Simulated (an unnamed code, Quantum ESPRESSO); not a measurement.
# The work function of Sc(0001), 4 layers, one monolayer of Zn on top sites, level by level, part 2 of 7

Aim: the work function of each face of Sc(0001), 4 layers, one monolayer of Zn on top sites, and how it moves with functional, pseudopotentials and boundary condition.

Quantum ESPRESSO 7.5; plane-wave DFT, PBE, GBRV ultrasoft pseudopotentials; geometry and cross-check by the unnamed code with PAW datasets.

So far. Step 2 (Geometry from the unnamed code): The relaxation lowers the energy by 5 meV an atom. Held were the atoms numbered 1 and 2; the forces quoted are those on the free ones.

**3. Ground state**

The two faces differ, so the slab has a dipole. tefield with eamp = 0 and dipfield cancel the false field of the periodic images; the ramp (emaxpos, eopreg) must lie in the vacuum. pw.x drops all symmetry for this, which costs k-points.

Level of this step: plane-wave DFT, PBE, GBRV ultrasoft pseudopotentials (Quantum ESPRESSO 7.5).

scf.in reads:

```
&control
  prefix = 'scf'
  outdir = './out'
  pseudo_dir = './pseudo'
  calculation = 'scf'
  tprnfor = .true.
  tefield = .true.
  dipfield = .true.
/
&system
  ibrav = 0
  nat = 5
  ntyp = 2
  ecutwfc = 40
  ecutrho = 200
  occupations = 'smearing'
  smearing = 'mv'
  degauss = 0.02
  edir = 3
  emaxpos = 0.97
  eopreg = 0.04
  eamp = 0.0
/
&electrons
  conv_thr = 1e-07
  mixing_beta = 0.4
  electron_maxstep = 120
  mixing_mode = 'local-TF'
/
ATOMIC_SPECIES
  Sc  44.9559  sc_pbe_v1.uspp.F.UPF
  Zn  65.3800  zn_pbe_v1.uspp.F.UPF
CELL_PARAMETERS angstrom
  3.30999999998470 0.00000000000000 0.00000000000000
  1.65499999999235 2.86654408651325 0.00000000000000
  0.00000000000000 0.00000000000000 26.91421000000000
ATOMIC_POSITIONS crystal
  Sc  0.666666666667 0.666666666667 0.308387279400
  Sc  0.000000000000 0.000000000000 0.406405018000
  Sc  0.666666666667 0.666666666667 0.503412419650
  Sc  0.000000000000 0.000000000000 0.596670138834
  Zn  0.000000000000 0.000000000000 0.702751463657
K_POINTS automatic
  12 12 1 0 0 0
```

On the command line:

```sh
OMP_NUM_THREADS=1 mpirun -n 4 pw.x -nk 4 -in scf.in > scf.out
```

The log of the run:

```text
Program PWSCF v.7.5 starts
[citation notice left out]

     Parallel version (MPI & OpenMP), running on       4 processor cores
     Number of MPI processes:                 4
     Threads/MPI process:                     1

     MPI processes distributed on     1 nodes
[...]
Current dimensions of program PWSCF are:
     Max number of different atomic species (ntypx) = 10
     Max number of k-points (npk) =  40000
     Max angular momentum in pseudopotentials (lmaxx) =  4
     Presently no symmetry can be used with electric field

     K-points division:     npool     =       4
     Subspace diagonalization in iterative solution of the eigenvalue problem:
     a serial algorithm will be used

     G-vector sticks info
     --------------------
     sticks:   dense  smooth     PW     G-vecs:    dense   smooth      PW
     Sum         547     433    151                82267    58993   11055

     Using Slab Decomposition

     bravais-lattice index     =            0
     lattice parameter (alat)  =       6.2550  a.u.
     unit-cell volume          =    1723.3157 (a.u.)^3
     number of atoms/cell      =            5
     number of atomic types    =            2
     number of electrons       =        64.00
     number of Kohn-Sham states=           38
     kinetic-energy cutoff     =      40.0000  Ry
     charge density cutoff     =     200.0000  Ry
     scf convergence threshold =      1.0E-07
     mixing beta               =       0.4000
     number of iterations used =            8  local-TF  mixing
     Exchange-correlation= SLA  PW   PBE  PBE
                           (   1   4   3   4   0   0   0)

     celldm(1)=   6.254993  celldm(2)=   0.000000  celldm(3)=   0.000000
     celldm(4)=   0.000000  celldm(5)=   0.000000  celldm(6)=   0.000000

     crystal axes: (cart. coord. in units of alat)
               a(1) = (   1.000000   0.000000   0.000000 )
               a(2) = (   0.500000   0.866025   0.000000 )
               a(3) = (   0.000000   0.000000   8.131181 )

     reciprocal axes: (cart. coord. in units 2 pi/alat)
               b(1) = (  1.000000 -0.577350  0.000000 )
               b(2) = (  0.000000  1.154701  0.000000 )
               b(3) = (  0.000000  0.000000  0.122983 )

     PseudoPot. # 1 for Sc read from file:
     ./pseudo/sc_pbe_v1.uspp.F.UPF
     Pseudo is Ultrasoft + core correction, Zval = 11.0
     Generated by new atomic code, or converted to UPF format
     Using radial grid of  849 points,  6 beta functions with:
                l(1) =   0
                l(2) =   0
                l(3) =   1
                l(4) =   1
                l(5) =   2
                l(6) =   2
     Q(r) pseudized with  6 coefficients,  rinner =    1.200   1.200   1.200
                                                       1.200   1.200

     PseudoPot. # 2 for Zn read from file:
     ./pseudo/zn_pbe_v1.uspp.F.UPF
     Pseudo is Ultrasoft, Zval = 20.0
     Generated by new atomic code, or converted to UPF format
     Using radial grid of  943 points,  6 beta functions with:
                l(1) =   0
                l(2) =   0
                l(3) =   1
                l(4) =   1
                l(5) =   2
                l(6) =   2
     Q(r) pseudized with  8 coefficients,  rinner =    1.100   1.100   1.100
                                                       1.100   1.100

     atomic species   valence    mass     pseudopotential
     Sc               11.00    44.95590     Sc( 1.00)
     Zn               20.00    65.38000     Zn( 1.00)

     No symmetry found

   Cartesian axes

     site n.     atom                  positions (alat units)
         1        Sc     tau(   1) = (   1.0000000   0.5773503   2.5075529  )
         2        Sc     tau(   2) = (   0.0000000   0.0000000   3.3045529  )
         3        Sc     tau(   3) = (   1.0000000   0.5773503   4.0933376  )
         4        Sc     tau(   4) = (   0.0000000   0.0000000   4.8516331  )
         5        Zn     tau(   5) = (   0.0000000   0.0000000   5.7141995  )

     number of k points=    74  Marzari-Vanderbilt smearing, width (Ry)=  0.0200
                       cart. coord. in units 2pi/alat
        k(    1) = (   0.0000000   0.0000000   0.0000000), wk =   0.0138889
        k(    2) = (   0.0000000   0.0962250   0.0000000), wk =   0.0277778
        k(    3) = (   0.0000000   0.1924501   0.0000000), wk =   0.0277778
        k(    4) = (   0.0000000   0.2886751   0.0000000), wk =   0.0277778
        k(    5) = (   0.0000000   0.3849002   0.0000000), wk =   0.0277778
        k(    6) = (   0.0000000   0.4811252   0.0000000), wk =   0.0277778
        k(    7) = (   0.0000000  -0.5773503   0.0000000), wk =   0.0138889
        k(    8) = (   0.0833333  -0.0481125   0.0000000), wk =   0.0277778
        k(    9) = (   0.0833333   0.0481125   0.0000000), wk =   0.0277778
        k(   10) = (   0.0833333   0.1443376   0.0000000), wk =   0.0277778
[...]
k(   74) = (  -0.5000000  -0.2886751   0.0000000), wk =   0.0138889

     Dense  grid:    82267 G-vectors     FFT dimensions: (  30,  30, 240)

     Smooth grid:    58993 G-vectors     FFT dimensions: (  25,  25, 216)

     Check: negative core charge=   -0.000003

     Initial potential from superposition of free atoms

     starting charge      63.9902, renormalised to      64.0000

     negative rho (up, down):  1.019E-03 0.000E+00

     Adding external electric field

     Computed dipole along edir(3) :
        Dipole               -0.0368 Ry au,         -0.0936 Debye
        Dipole field         -0.0003 Ry au,

        Potential amp.        0.0262 Ry
        Total length         48.8261 bohr

     Starting wfcs are   65 randomized atomic wfcs

     Self-consistent Calculation

     iteration #  1     ecut=    40.00 Ry     beta= 0.40
     Davidson diagonalization with overlap
     ethr =  1.00E-02,  avg # of iterations =  2.0

     negative rho (up, down):  6.019E-05 0.000E+00

     Adding external electric field

     Computed dipole along edir(3) :
        Dipole               -0.0343 Ry au,         -0.0872 Debye
        Dipole field         -0.0003 Ry au,

        Potential amp.        0.0244 Ry
        Total length         48.8261 bohr

     total energy              =    -838.79702333 Ry
[...]
negative rho (up, down):  1.035E-05 0.000E+00

[...]
Dipole               -0.0263 Ry au,         -0.0667 Debye
[...]
total energy              =    -838.68705430 Ry
     estimated scf accuracy    <       1.08898818 Ry

[...]
iteration # 30     ecut=    40.00 Ry     beta= 0.40
[...]
negative rho (up, down):  8.303E-04 0.000E+00

[...]
Dipole               -0.0309 Ry au,         -0.0785 Debye
[...]
total energy              =    -838.71340579 Ry
     estimated scf accuracy    <       0.00004391 Ry

     iteration # 31     ecut=    40.00 Ry     beta= 0.40
[...]
negative rho (up, down):  8.046E-04 0.000E+00

[...]
Dipole               -0.0307 Ry au,         -0.0781 Debye
[...]
total energy              =    -838.71340589 Ry
     estimated scf accuracy    <       0.00002367 Ry

     iteration # 32     ecut=    40.00 Ry     beta= 0.40
[...]
negative rho (up, down):  7.945E-04 0.000E+00

[...]
Dipole               -0.0307 Ry au,         -0.0781 Debye
[...]
total energy              =    -838.71340593 Ry
     estimated scf accuracy    <       0.00000961 Ry

     iteration # 33     ecut=    40.00 Ry     beta= 0.40
[...]
negative rho (up, down):  8.084E-04 0.000E+00

[...]
Dipole               -0.0305 Ry au,         -0.0775 Debye
[...]
total energy              =    -838.71340596 Ry
     estimated scf accuracy    <       0.00000554 Ry

     iteration # 34     ecut=    40.00 Ry     beta= 0.40
[...]
negative rho (up, down):  8.265E-04 0.000E+00

[...]
Dipole               -0.0301 Ry au,         -0.0764 Debye
[...]
total energy              =    -838.71340590 Ry
     estimated scf accuracy    <       0.00000494 Ry

     iteration # 35     ecut=    40.00 Ry     beta= 0.40
[...]
negative rho (up, down):  8.455E-04 0.000E+00

[...]
Dipole               -0.0302 Ry au,         -0.0769 Debye
[...]
total energy              =    -838.71340593 Ry
     estimated scf accuracy    <       0.00000051 Ry

     iteration # 36     ecut=    40.00 Ry     beta= 0.40
[...]
negative rho (up, down):  8.445E-04 0.000E+00

[...]
Dipole               -0.0302 Ry au,         -0.0768 Debye
[...]
total energy              =    -838.71340597 Ry
     estimated scf accuracy    <       0.00000023 Ry

     iteration # 37     ecut=    40.00 Ry     beta= 0.40
[...]
negative rho (up, down):  8.476E-04 0.000E+00

[...]
Dipole               -0.0315 Ry au,         -0.0800 Debye
[...]
End of self-consistent calculation

          k = 0.0000 0.0000 0.0000 (  7375 PWs)   bands (ev):

  -123.4955 -77.6960 -77.6350 -77.6350 -47.4604 -47.2626 -47.0086 -46.8865
   -26.1676 -25.9896 -25.9095 -25.9095 -25.7221 -25.7221 -25.6897 -25.4821
   -25.4821 -25.4570 -25.3659 -25.3659  -4.5812  -4.3832  -4.3832  -4.3224
    -4.3224  -3.3355  -2.3553  -1.5535  -0.5040   0.4417   2.1897   2.4913
     2.9808   3.4693   3.7790   3.7790   3.8962   3.8969

          k = 0.0000 0.0962 0.0000 (  7377 PWs)   bands (ev):

  -123.4955 -77.6960 -77.6351 -77.6350 -47.4582 -47.2604 -47.0063 -46.8845
   -26.1644 -25.9857 -25.9279 -25.9137 -25.7425 -25.7264 -25.6852 -25.5032
   -25.4864 -25.4536 -25.3822 -25.3697  -4.5668  -4.3887  -4.3696  -4.3359
    -4.3246  -3.2099  -2.2093  -1.4133  -0.3668   0.5758   2.2672   2.5056
     2.8962   3.4185   3.6445   3.7268   3.8719   3.8765

          k = 0.0000 0.1925 0.0000 (  7365 PWs)   bands (ev):

  -123.4955 -77.6960 -77.6353 -77.6351 -47.4522 -47.2542 -47.0000 -46.8790
   -26.1556 -25.9784 -25.9740 -25.9250 -25.7940 -25.7380 -25.6775 -25.5527
   -25.4982 -25.4533 -25.4251 -25.3801  -4.5362  -4.4024  -4.3704  -4.3324
    -4.3302  -2.8297  -1.7854  -1.0105   0.0199   0.9456   2.4296   2.4886
     2.7361   3.2845   3.3431   3.4236   3.6968   4.0010

          k = 0.0000 0.2887 0.0000 (  7373 PWs)   bands (ev):

  -123.4954 -77.6959 -77.6356 -77.6352 -47.4439 -47.2457 -46.9914 -46.8715
   -26.1439 -26.0436 -25.9614 -25.9405 -25.8614 -25.7540 -25.6726 -25.6147
   -25.5144 -25.4825 -25.4547 -25.3943  -4.5157  -4.4178  -4.4079  -4.3388
    -4.2798  -2.1940  -1.1300  -0.4066   0.5642   1.4240   2.2904   2.5148
     2.6677   2.9265   3.0329   3.3843   3.5918   3.8698

          k = 0.0000 0.3849 0.0000 (  7375 PWs)   bands (ev):

  -123.4954 -77.6959 -77.6358 -77.6352 -47.4357 -47.2372 -46.9827 -46.8640
   -26.1331 -26.1083 -25.9560 -25.9510 -25.9256 -25.7698 -25.6928 -25.6554
   -25.5304 -25.5278 -25.4622 -25.4085  -4.5212  -4.4553  -4.4029  -4.3470
    -4.2265  -1.3182  -0.3346   0.2691   1.0537   1.7050   2.1226   2.3843
     2.4931   2.7541   2.9441   3.4182   3.5882   3.8599

          k = 0.0000 0.4811 0.0000 (  7383 PWs)   bands (ev):

  -123.4954 -77.6959 -77.6360 -77.6353 -47.4296 -47.2309 -46.9764 -46.8585
   -26.1563 -26.1245 -25.9776 -25.9673 -25.9391 -25.7814 -25.7322 -25.6669
   -25.5503 -25.5421 -25.4695 -25.4188  -4.5363  -4.4830  -4.3900  -4.3530
    -4.1868  -0.2616   0.4413   0.8146   1.2527   1.6071   1.9816   2.2692
     2.3027   2.5877   2.8305   3.4980   3.6218   3.9367

[...]
the Fermi energy is     2.4249 ev

!    total energy              =    -838.71340592 Ry
     estimated scf accuracy    <       0.00000006 Ry
     smearing contrib. (-TS)   =      -0.00596464 Ry
     internal energy E=F+TS    =    -838.70744128 Ry

     The total energy is F=E-TS. E is the sum of the following terms:
     one-electron contribution =   -3793.13503697 Ry
     hartree contribution      =    1892.29060503 Ry
     xc contribution           =     -95.22721441 Ry
     ewald contribution        =    1157.36419785 Ry
     electric field correction =       0.00000722 Ry

     convergence has been achieved in  37 iterations

     negative rho (up, down):  8.476E-04 0.000E+00

     Forces acting on atoms (cartesian axes, Ry/au):

     atom    1 type  1   force =    -0.00000054   -0.00000181    0.00965883
     atom    2 type  1   force =    -0.00000068   -0.00000156   -0.00820721
     atom    3 type  1   force =    -0.00000059   -0.00000161   -0.00048621
     atom    4 type  1   force =    -0.00000038   -0.00000168   -0.00016053
     atom    5 type  2   force =     0.00000219    0.00000666   -0.00080488

     Total force =     0.012711     Total SCF correction =     0.001209

[...]
=------------------------------------------------------------------------------=
   JOB DONE.
=------------------------------------------------------------------------------=
[key lines of the parts left out:]
Dipole field         -0.0002 Ry au,
```

This step gave:

- free energy: -11411.2772 eV
- Fermi energy: 2.425 eV
- dipole along the normal: -0.01666 e·Å

The run needed 37 iterations to bring the estimated error under 1e-07 Ry; the largest force on any atom, held or free, is 0.25 eV/Å.

**4. Potential by pp.x**

plot_num = 11 writes the bare and Hartree potential. It leaves out exchange and correlation, which fade slowly, so it flattens close to the surface.

pot.in reads:

```
&inputpp
  prefix = 'scf'
  outdir = './out'
  filplot = 'pot.dat'
  plot_num = 11
/
```

On the command line:

```sh
OMP_NUM_THREADS=1 mpirun -n 4 pp.x -in pot.in > pot.out
```

The log of the run:

```text
[banner, memory and clock lines left out]
Program POST-PROC v.7.5 starts

          URL

     ./out/scf.save/

     IMPORTANT: XC functional enforced from input :
     Exchange-correlation= PBE
                           (   1   4   3   4   0   0   0)
     Any further DFT definition will be discarded
     Please, verify this is what you really want

     Check: negative core charge=   -0.000003

     negative rho (up, down):  8.476E-04 0.000E+00

     Adding external electric field

     Computed dipole along edir(3) :
        Dipole               -0.0315 Ry au,         -0.0800 Debye
        Dipole field         -0.0002 Ry au,

        Potential amp.        0.0224 Ry
        Total length         48.8261 bohr

     Calling punch_plot, plot_num =  11

     Adding external electric field

     Computed dipole along edir(3) :
        Dipole               -0.0315 Ry au,         -0.0800 Debye
        Dipole field         -0.0002 Ry au,

        Potential amp.        0.0224 Ry
        Total length         48.8261 bohr

     Writing data to file  pot.dat
     Message from routine chdens:
     namelist plot not found or invalid, exiting
```

This step gave:

| Property | Result |
| --- | --- |
| work function of the upper face | 3.901 eV |
| slope of the potential above | 6.36e-4 eV/Å |
| upper vacuum line continued to the top atoms, over the Fermi level | 3.898 eV |
| work function of the lower face | 3.583 eV |
| slope of the potential below | -0.001178 eV/Å |
| lower vacuum line continued to the bottom atoms, over the Fermi level | 3.576 eV |

The potential energy, planar mean oscillates, so the rows of the table below give means over windows of 2.58 Å about each position, cut where the curve ends. Its maxima inside the range that stand out by 2 % of the span (Å: eV): 9.6: 0.924, 12.2: 0.618, 14.8: 0.353, 17.7: 2.00. Its minima: 8.3: -12.8, 11.0: -12.4, 13.6: -12.3, 16.0: -12.5, 19.0: -8.46.

Electrostatic potential energy of an electron, with the sawtooth; zero at the Fermi level. Potential energy, planar mean against z; means over each step:

z (Å), potential energy, planar mean (eV) and a bar from the least value:
```
     1.29        3.6 #############################
     3.87        3.6 #############################
     6.45        1.4 ######################
     9.03       -5.2 #
    11.61       -5.3 #
    14.19       -5.4 
    16.77       -4.6 ###
    19.35       -2.3 ##########
    21.93        3.8 ##############################
    24.51        3.9 ##############################
```

Electrostatic potential energy in the ca plane at fractional y = 0.000, with atoms of Sc and Zn within 0.2 Å of it. With pseudopotentials it is smooth inside the atoms' cores, unlike the true potential.

Values in eV, 5 rows by 16 columns, each cell a mean:
```
 -6 -40 -16   1   1  -4 -37 -21  -5 -37 -11   3   4   4   4   4
  0  -7  -2  -2  -5   0  -7  -3   1  -3   1   3   4   4   4   4
  1   0   1  -3  -9   0   0   0   3   2   3   4   4   4   4   4
 -1 -16  -5  -1  -2  -1 -15  -8   0 -11  -2   3   4   4   4   4
 -8 -47 -20   1   2  -5 -44 -26  -7 -45 -15   3   4   4   4   4
```
Columns run along c (16.0 Å, from fractional 0.35 to 0.95 of the cell; values clipped at the 3rd and 97th percentile), rows up along a (3.3 Å). Atoms in or near the plane, at fractional coordinates: Sc at (0.41, 0.00), Sc at (0.60, 0.00), Zn at (0.70, 0.00).

The vacuum is flat to 1.2 meV/Å, so its level is well defined. Inside the slab the curve depends on the local part of the pseudopotentials; only the vacuum level has a meaning of its own.

(Continued in part 3 of 7.)

[Logs are printed without paths, hosts, clocks, repeated set-up lines and the standing remarks that a program may print on its own settings, such as how far it seeks lower states.]

[Hosts, paths, dates, database ids (printed as entryN), source tags and the programs' standing remarks are cut or masked in the printed files.]

[Maps of the electrostatic potential energy from the unnamed code leave out the sawtooth potential of an applied field or a dipole correction, so their vacuum need not be flat; planar profiles and work functions include it.]
